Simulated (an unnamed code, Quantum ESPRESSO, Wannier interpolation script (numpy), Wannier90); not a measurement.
## Turning the moments of free-standing triangular Fe monolayer, spacing 3.024 A

The moments of free-standing triangular Fe monolayer, spacing 3.024 A are set along different axes. Does the Hall vector follow them, and does its size change?

Program: the unnamed code. Level of theory: PBEsol, plane waves, spinors with spin–orbit coupling; Wannier interpolation. Results are calculated unless marked as measured.

## Step 1: The starting structure

The cell holds 1 atom: 1 Fe. Its edges and angles: a = 3.024 Å, b = 3.024 Å, c = 14.000 Å, α = 90.0°, β = 90.0°, γ = 120.0°. model lattice. Vacuum lies along c.

 

## Step 2: SCF on spinors, the unnamed code

Without spin–orbit coupling the anomalous Hall conductivity of a collinear magnet vanishes, so the run uses two-component states. It also sets the energy scale for the windows of the Wannier step. With the coupling on, the direction of the moments lowers the symmetry and decides which components may be finite. A path through the zone is solved too, as a test for the model.

Starting order: parallel moments, majority spin along (0.00, 0.00, 1.00).

Input file input.yaml:

```yaml
crystal:
  lattice:
    - [3.024, 0.0, 0.0]
    - [-1.512, 2.618861, 0.0]
    - [0.0, 0.0, 14.0]
  atoms:
    - { symbol: Fe, position: [0.0, 0.0, 0.5], spin: 2.8, spin_axis: [0.0, 0.0, 1.0] }
kpoints:
  mp_grid: { grid: [8, 8, 1] }
  band_path:
    path:
      - [0.0, 0.0, 0.0]
      - [0.4999999872, 1.71e-08, 0.0]
      - [0.3333333248, 0.333333359, 0.0]
      - [0.0, 0.0, 0.0]
    npoints: 15
scf:
  occupations: { method: fermi_dirac, width: 0.05 }
  n_extra_bands: 12
  max_iter: 120
hamiltonian:
  xc: pbesol
  pseudopotentials: { kind: nc_fr }
magnetization:
  noncollinear: true
  spin_orbit: true
basis:
  ecutwfc: 980.0
output:
  write_bands: true
  eigenvalues: true
checkpoint:
  write: ck
```

Started as:

```console
$ dft run input.yaml --threads 2 --pin off --max-ram 6144MiB --backend cpu --events-out ev --progress --plain --runs-dir out
```

Numbers of over 12 decimals in the logs are rounded to 6 here.

The program printed:

```text
Warning: basis.ecutwfc = 980 eV is below the records' recommended 1224.512381 eV, and the density's cutoff is lower with it unless basis.ecutrho_ratio is high enough to keep the records' density cutoff: compare with a run at a higher cutoff
scf.n_extra_bands = 12 over 16 filled bands (N_el = 16.0): the run solves 28 bands
Engine: dft, aarch64-unknown-linux-gnu
Pseudopotentials: kind: nc_fr
[...]
k-point 0: bands = [... 12 lower, -4.0700, -3.8919, -3.8269, -1.3516, -1.2231, -1.1141, -1.0371, -0.8465, ... 8 higher]
  k-point 1: bands = [... 12 lower, -4.0315, -4.0012, -3.8737, -1.3111, -1.3080, -1.2407, -1.0159, -0.7302, ... 8 higher]
  k-point 2: bands = [... 12 lower, -3.9953, -3.9256, -3.7274, -1.6699, -1.5298, -0.9970, -0.7997, -0.6511, ... 8 higher]
  k-point 9: bands = [... 12 lower, -3.9499, -2.0046, -1.6925, -1.5320, -1.3181, -0.6149, 1.2582, 1.7188, ... 8 higher]
[key lines of the parts left out:]
SCF converged after 11 iterations
Magnetization: |M| = 3.1543 μB,  M = (-0.0000, -0.0000, +3.1543) μB
Free energy (F): -3403.746077 eV
Fermi energy:    -1.447586 eV
```

It took 42 s on 2 threads of Arm Neoverse V2, shared host; peak memory 0.82 GiB; 83 s of CPU time.

This step gave:

| Item | Value |
| --- | --- |
| Fermi energy | -1.448 eV |
| magnetization | 3.154 μB |

The run ends ferromagnetic, in the typed pattern.

The cutoff lies under the one recommended for these potentials, to save time; total energies need not be converged at it.

## Step 3: Overlaps and projections

Hall sums need up to millions of k-points, far too many to solve directly. Wannier functions carry the Hamiltonian from a coarse mesh to any point. States in the frozen window are kept exactly on the mesh, and the wide outer window gives the s and p orbitals states to project on.

Trial orbitals: Fe 4s, Fe 4p and Fe 3d (18 spinor functions). The windows are counted from the Fermi energy of the run before: outer to 38.0 eV above it, frozen to 3.0 eV.

input.yaml, the sections that differ from step 2:

```yaml
kpoints:
  mp_grid: { grid: [8, 8, 1] }
checkpoint:
  read: ck
  post_process_only: true
output:
  wannier:
    kmesh: [5, 5, 1]
    projections:
      - { species: Fe, l: s, shell: 4 }
      - { species: Fe, l: p, shell: 4 }
      - { species: Fe, l: d, shell: 3 }
    seedname: w
    disentanglement:
      window: [-6.4, 36.55]
      frozen_window: [-6.4, 1.55]
      conv_tol: 1.0e-07
      mix: 1.0
    minimise: true
    conv_tol: 1.0e-05
    max_iter: 1500
    write_tb: true
    ahc: { kmesh: [20, 20, 1], sigma_tolerance_s_per_cm: 10.0 }
# crystal, scf, hamiltonian, magnetization, basis: as in step 2
```

The program printed:

```text
[...]
Fe: the file doesn't list 4p, so it is added from the neutral free atom
[...]
Crystal: 1 atoms, lattice volume = 110.872 Å³
Basis set: ecut = 980 eV, 7745 PW (Γ)
Bands: 28, of which v1, the nominal top of the filled ones, is band 16 counted from 1 (15 counted from 0)
Symmetry: 12 space group operations + 12 with time reversal
[...]
k-points: 10 of 64 (time reversal used)
[...]
Wannier search: line search 1 of at most 1500: gauge-dependent spread (as the search counts it) 9.1557366 Å², largest recent change 2.3e0 Å² and fall left 3.4e-2 Å² against conv_tol 1.0e-5 Å², 0 stops escaped
WARN: <dir> by an estimate from the overlaps, the levels of the selected subspace lie 0.046 eV from the frozen bands on average, midway between mesh points. Up to 0.02 eV counts as a good interpolation. More projections, another frozen window or a finer output.wannier.kmesh can bring them closer
[key lines of the parts left out:]
Magnetization: |M| = 3.1543 μB,  M = (-0.0000, +0.0000, +3.1543) μB
Free energy (F): -3403.746077 eV
Fermi energy:    -1.447586 eV
```

Wall time 4.7 min (2 threads); peak memory 2 GiB; 9.3 min of CPU time.

This step gave:

- gauge-invariant spread: 14.78 Å²
- total spread: 19.11 Å²
- line searches of the spread: 75
- subspace iterations: 39
- mean miss of frozen states between mesh points: 0.04588 eV

## Step 4: Sums over the zone

Now the model is summed over the zone. Several meshes show the convergence; the finer ones use the symmetry of the state to skip equivalent points.

A script picks the subspace from the projections, lowers the spread by a short descent, and takes spin and orbital operators from the orthonormalised projections. Pairs of states closer than 0.02 eV are damped in the spin and orbital sums (the key broadening serves the optics alone). Meshes are rounded to multiples of the Wannier mesh, and the results are averaged over the point group, which imposes its zeros and equalities. The tops of the windows are set anew from the energies on the Wannier mesh. The key l_leaves_out drops the listed p shells from the orbital operator. The cell holds 14.0 Å along the normal, vacuum included. Logs give S/cm of that cell; tables and results give the sheet's conductance, and components with a current or field along the normal have no meaning. The axis is that of the majority spin, which the programs print as a positive magnetization.

Input file berry.in:

```
seed = w
model = projections
fermi_energy = -1.44759
temperature = 300
threads = 2
electrons = 8
moments = -0.000 -0.000 2.982
meshes = 60 60 1  135 135 1  200 200 1
reduce_mesh = true
outer_window = -6.4 35.88
frozen_window = -6.4 1.55
subspace_iterations = 15
spread_steps = 150
start = atomic
l_leaves_out = 2  # p shells of the metals
broadening = 0.05
plane = -0.5 -0.5 -0.0  1 0 0  0 1 0
plane_points = 61
node_window = 0.2
node_mesh = 14
tight_binding_limit = true
bands_file = bands.tsv
path = 0 0 0  0.49999999 1.71e-08 0  0.33333332 0.33333336 0  0 0 0
check_window = 1.5
```

Started as:

```console
$ python berry.py berry.in
```

The program printed:

```text
Wannier interpolation of Berry-phase quantities

 bands 152, functions 18, k-points 25 (5 5 1), neighbours 8
 states in the outer window: 113 to 143; frozen: 12 to 14
 subspace: Omega_I = 14.1004 A^2 after 15 iterations; least singular value of the projections 1.74e-01; spread descent 45 steps; share on the trial orbitals 0.9630
 total spread 23.0408 A^2
   n      centre (A)                     spread (A^2)
   1    0.0000    0.0000    6.9994     2.0851
   2    0.0000    0.0000    6.9991     1.9890
   3    0.0000    0.0000    7.0007     2.8007
   4    0.0000    0.0000    7.0011     2.9685
   5    0.0000    0.0000    7.0000     1.8958
   6    0.0000    0.0000    7.0000     1.8404
[...]
sums are averaged over 24 operations of the point group (12 with time reversal)
 Fermi level of the model for 8 electrons at 300 K: -1.5114 eV (-64 meV from the typed one)

 bands on the path within 1.5 eV of the Fermi level: miss against the run's own, r.m.s. 48.1 meV, largest 326 meV (539 levels)
 model ready after 4 s

 anomalous Hall conductivity at the Fermi level (S/cm)
   mesh            T = 0: yz          zx          xy    |  T: yz          zx          xy       seconds   points summed
   60   60    1          0.0         0.0      -291.1  |         0.0         0.0      -223.3       1.1      3600
  135  135    1          0.0         0.0      -298.0  |         0.0         0.0      -222.8       0.6      1875
  200  200    1          0.0         0.0      -297.9  |         0.0         0.0      -224.2       1.1      3850
 mesh 60 60 1: spin Hall z:xy x:yz y:zx    -101.2      -0.3       4.8; orbital     558.5    -198.9      19.0; Nernst   0.000   0.000  -0.392
 mesh 135 135 1: spin Hall z:xy x:yz y:zx    -100.7      -0.3       4.9; orbital     558.4    -199.0      19.1; Nernst   0.000   0.000  -0.385
 mesh 200 200 1: spin Hall z:xy x:yz y:zx    -101.4      -0.3       4.9; orbital     558.5    -199.1      19.0; Nernst   0.000   0.000  -0.390
 without the off-diagonal position elements, mesh 135 135 1, at T:         0.0         0.0      -219.9
 largest part removed by the averaging on the shifted mesh 60 60 1 (noise of model and mesh): ahc 0, shc 0, ohc 0

 at the Fermi level, T = 300 K: states below 8.000, density of states 2.312 /eV a cell
 anomalous Nernst conductivity yz zx xy (A/(m K)):     0.000     0.000    -0.390
 plasma energies xx yy zz (eV):    3.403    3.403    0.000
 spin moment of the model (muB):    0.000    0.000    3.305
 orbital moment about the atoms (muB):   0.0000   0.0000   0.1382
 spin Hall conductivity ((hbar/e) S/cm); rows current, columns field
   x         0.0        0.0        0.0
             0.0        0.0       -0.3
             0.0       -4.9        0.0
   y         0.0        0.0        0.3
             0.0        0.0        0.0
             4.9        0.0        0.0
   z         0.0     -101.4        0.0
           101.4        0.0        0.0
             0.0        0.0        0.0
 orbital (atom-centred) Hall conductivity ((hbar/e) S/cm); rows current, columns field
   x         0.0        0.0        0.0
             0.0        0.0     -199.1
             0.0      -19.0        0.0
   y         0.0        0.0      199.1
             0.0        0.0        0.0
            19.0        0.0        0.0
   z         0.0      558.5        0.0
          -558.5        0.0        0.0
             0.0        0.0        0.0
[...]
curvature map on 61 x 61 points: largest |Omega| x y z (A^2)        0.0        0.0      836.7

 touching points of neighbouring bands within 0.2 eV: 7 found (0 s; the search isn't exhaustive)
    k (fractional)              lower band  E-EF (eV)  Chern number
  -0.1270   0.1569   0.0000        8       0.182 line or unresolved
   0.1559  -0.1293   0.0000        8       0.181 line or unresolved
   0.0748   0.0893   0.0000        8       0.193 line or unresolved
  -0.4127  -0.2749   0.0000        7      -0.168 line or unresolved
  -0.2763  -0.4100   0.0000        7      -0.165 line or unresolved
   0.3770   0.2878   0.0000        7      -0.125 line or unresolved
   0.2853   0.3887   0.0000        7      -0.137 line or unresolved

 done after 8 s
```

Elapsed: 8.6 s, on 2 threads; peak memory 0.39 GiB; 12 s of CPU time.

Counting electrons on the dense mesh moves the Fermi energy by -64 meV from the typed one; the mesh and smearing of the self-consistent run and the miss of the model all enter. All sums of the script use the moved value.

The model follows the run's bands within 1.5 eV of the Fermi energy to 48 meV r.m.s. and 326 meV at worst, inside the 50 and 400 meV that were set as limits.

On the meshes from coarse to fine the Hall conductance at 300 K reads -0.807, -0.805 and -0.810 e²/h. The last step changes it by under 1 %, so at the Fermi energy the sum has settled for this model.

On the meshes from coarse to fine the spin Hall component z:xy at 300 K reads -0.366, -0.364 and -0.366 (hbar/e) e²/h. The last step changes it by under 1 %, so at the Fermi energy the sum has settled for this model.

T = 300 K, mesh [200, 200, 1]. Anomalous Hall conductivity, xy against shift of the Fermi energy, zero at the neutral filling:

shift of the Fermi energy (eV), anomalous Hall conductivity, xy (e²/h) and a bar from the least value:
```
    -1.50      -0.13 #######################
    -1.40      -0.12 ########################
    -1.30      -0.11 ########################
    -1.20      -0.11 ########################
    -1.10      -0.11 ########################
    -1.00      -0.12 ########################
    -0.90      -0.14 #######################
    -0.80      -0.16 #######################
    -0.65      -0.25 #####################
    -0.55      -0.38 ###################
    -0.45      -0.72 #############
    -0.35      -1.46 
    -0.25      -0.32 ####################
    -0.15      -0.16 #######################
    -0.05      -0.74 #############
     0.00      -0.81 ###########
     0.05      -0.58 ################
     0.15      -0.43 ##################
     0.25      -1.08 #######
     0.35      -1.17 #####
     0.45      -0.64 ###############
     0.55      -0.17 #######################
     0.65      -0.12 ########################
     0.80       0.24 ##############################
     0.90       0.24 ##############################
     1.00       0.11 ############################
     1.10       0.04 ##########################
     1.20      -0.01 #########################
     1.30      -0.04 #########################
     1.40      -0.04 #########################
     1.50      -0.02 #########################
```

T = 300 K, mesh [200, 200, 1]. Table of spin Hall conductivity, z:xy by shift of the Fermi energy, zero at the neutral filling:

shift of the Fermi energy (eV), spin Hall conductivity, z:xy ((hbar/e) e²/h) and a bar from the least value:
```
    -1.50      0.048 ##########################
    -1.40      0.035 #########################
    -1.35      0.030 #########################
    -1.25      0.020 #########################
    -1.20      0.014 #########################
    -1.10      0.003 ########################
    -1.00     -0.009 ########################
    -0.95     -0.016 ########################
    -0.85     -0.032 #######################
    -0.75     -0.054 #######################
    -0.70     -0.070 ######################
    -0.60     -0.120 #####################
    -0.55     -0.167 ####################
    -0.45     -0.439 ############
    -0.35     -0.848 
    -0.30     -0.506 ##########
    -0.20      0.037 #########################
    -0.10     -0.188 ###################
    -0.05     -0.332 ###############
     0.00     -0.366 ##############
     0.05     -0.259 #################
     0.10     -0.182 ###################
     0.20     -0.275 ################
     0.30     -0.456 ###########
     0.35     -0.481 ###########
     0.45     -0.298 ################
     0.55     -0.158 ####################
     0.60     -0.128 #####################
     0.70     -0.067 ######################
     0.75     -0.007 ########################
     0.85      0.195 ##############################
     0.95      0.100 ###########################
     1.00      0.065 ##########################
     1.10      0.027 #########################
     1.20     -0.003 ########################
     1.25     -0.010 ########################
     1.35     -0.017 ########################
     1.40     -0.018 ########################
     1.50     -0.007 ########################
```

## Step 5: SCF on spinors, the unnamed code

The moments are set along another axis, and the chain is run anew.

Starting order: parallel moments, majority spin along (1.00, 0.00, 0.00).

input.yaml, the sections that differ from step 3:

```yaml
crystal:
  lattice:
    - [3.024, 0.0, 0.0]
    - [-1.512, 2.618861, 0.0]
    - [0.0, 0.0, 14.0]
  atoms:
    - { symbol: Fe, position: [0.0, 0.0, 0.5], spin: 2.8, spin_axis: [1.0, 0.0, 0.0] }
kpoints:
  mp_grid: { grid: [8, 8, 1] }
  band_path:
    path:
      - [0.0, 0.0, 0.0]
      - [0.4999999872, 1.71e-08, 0.0]
      - [0.3333333248, 0.333333359, 0.0]
      - [0.0, 0.0, 0.0]
    npoints: 15
output:
  write_bands: true
  eigenvalues: true
checkpoint:
  write: ck
# scf, hamiltonian, magnetization, basis: as in step 3
```

Started as:

```console
$ dft run input.yaml --threads 2 --pin off --max-ram 6144MiB --backend cpu --events-out ev --progress --plain --runs-dir out
```

The program printed:

```text
[...]
Crystal: 1 atoms, lattice volume = 110.872 Å³
Basis set: ecut = 980 eV, 7745 PW (Γ)
Bands: 28, of which v1, the nominal top of the filled ones, is band 16 counted from 1 (15 counted from 0)
Symmetry: 4 space group operations + 4 with time reversal
[...]
k-points: 21 of 64
Projection manifold: j_resolved (fully-relativistic pseudo-atomic orbitals)
[...]
k-point 0: bands = [... 12 lower, -4.1401, -3.8588, -3.8526, -1.3581, -1.1727, -1.1726, -1.0375, -0.8476, ... 8 higher]
  k-point 1: bands = [... 12 lower, -4.0335, -4.0161, -3.8768, -1.3297, -1.3016, -1.2238, -1.0320, -0.7302, ... 8 higher]
  k-point 2: bands = [... 12 lower, -3.9923, -3.9361, -3.7382, -1.6744, -1.5269, -0.9976, -0.8082, -0.6512, ... 8 higher]
  k-point 20: bands = [... 12 lower, -3.9728, -2.1921, -1.8680, -1.7581, -1.1664, -1.0411, -0.6814, 0.6267, ... 8 higher]
[key lines of the parts left out:]
SCF converged after 11 iterations
Magnetization: |M| = 3.1548 μB,  M = (+3.1548, -0.0000, +0.0000) μB
Free energy (F): -3403.745417 eV
Fermi energy:    -1.448323 eV
```

Elapsed: 57 s, on 2 threads; peak memory 0.89 GiB.

Numbers from this step:

```
Fermi energy  : -1.448 eV
magnetization : 3.155 μB
```

The run ends ferromagnetic, in the typed pattern.

(Part 1 of 2 ends here.)

[Logs and program files are shortened in this print: banners, set-up blocks, solver, clock and traceback lines can be left out without a mark of their own.]

[Logs are printed without paths, hosts, clocks, repeated set-up lines and the standing remarks that a program may print on its own settings, such as how far it seeks lower states.]

[Hosts, paths, dates, database ids (printed as entryN), source tags and the programs' standing remarks are cut or masked in the printed files.]

[Where a cell is said to come from a database of computed structures, the database is the Materials Project.]

[Lattice constants of own cells that a recipe calls measured were typed without a cited source.]

[This study's Quantum ESPRESSO runs used version 7.5.]
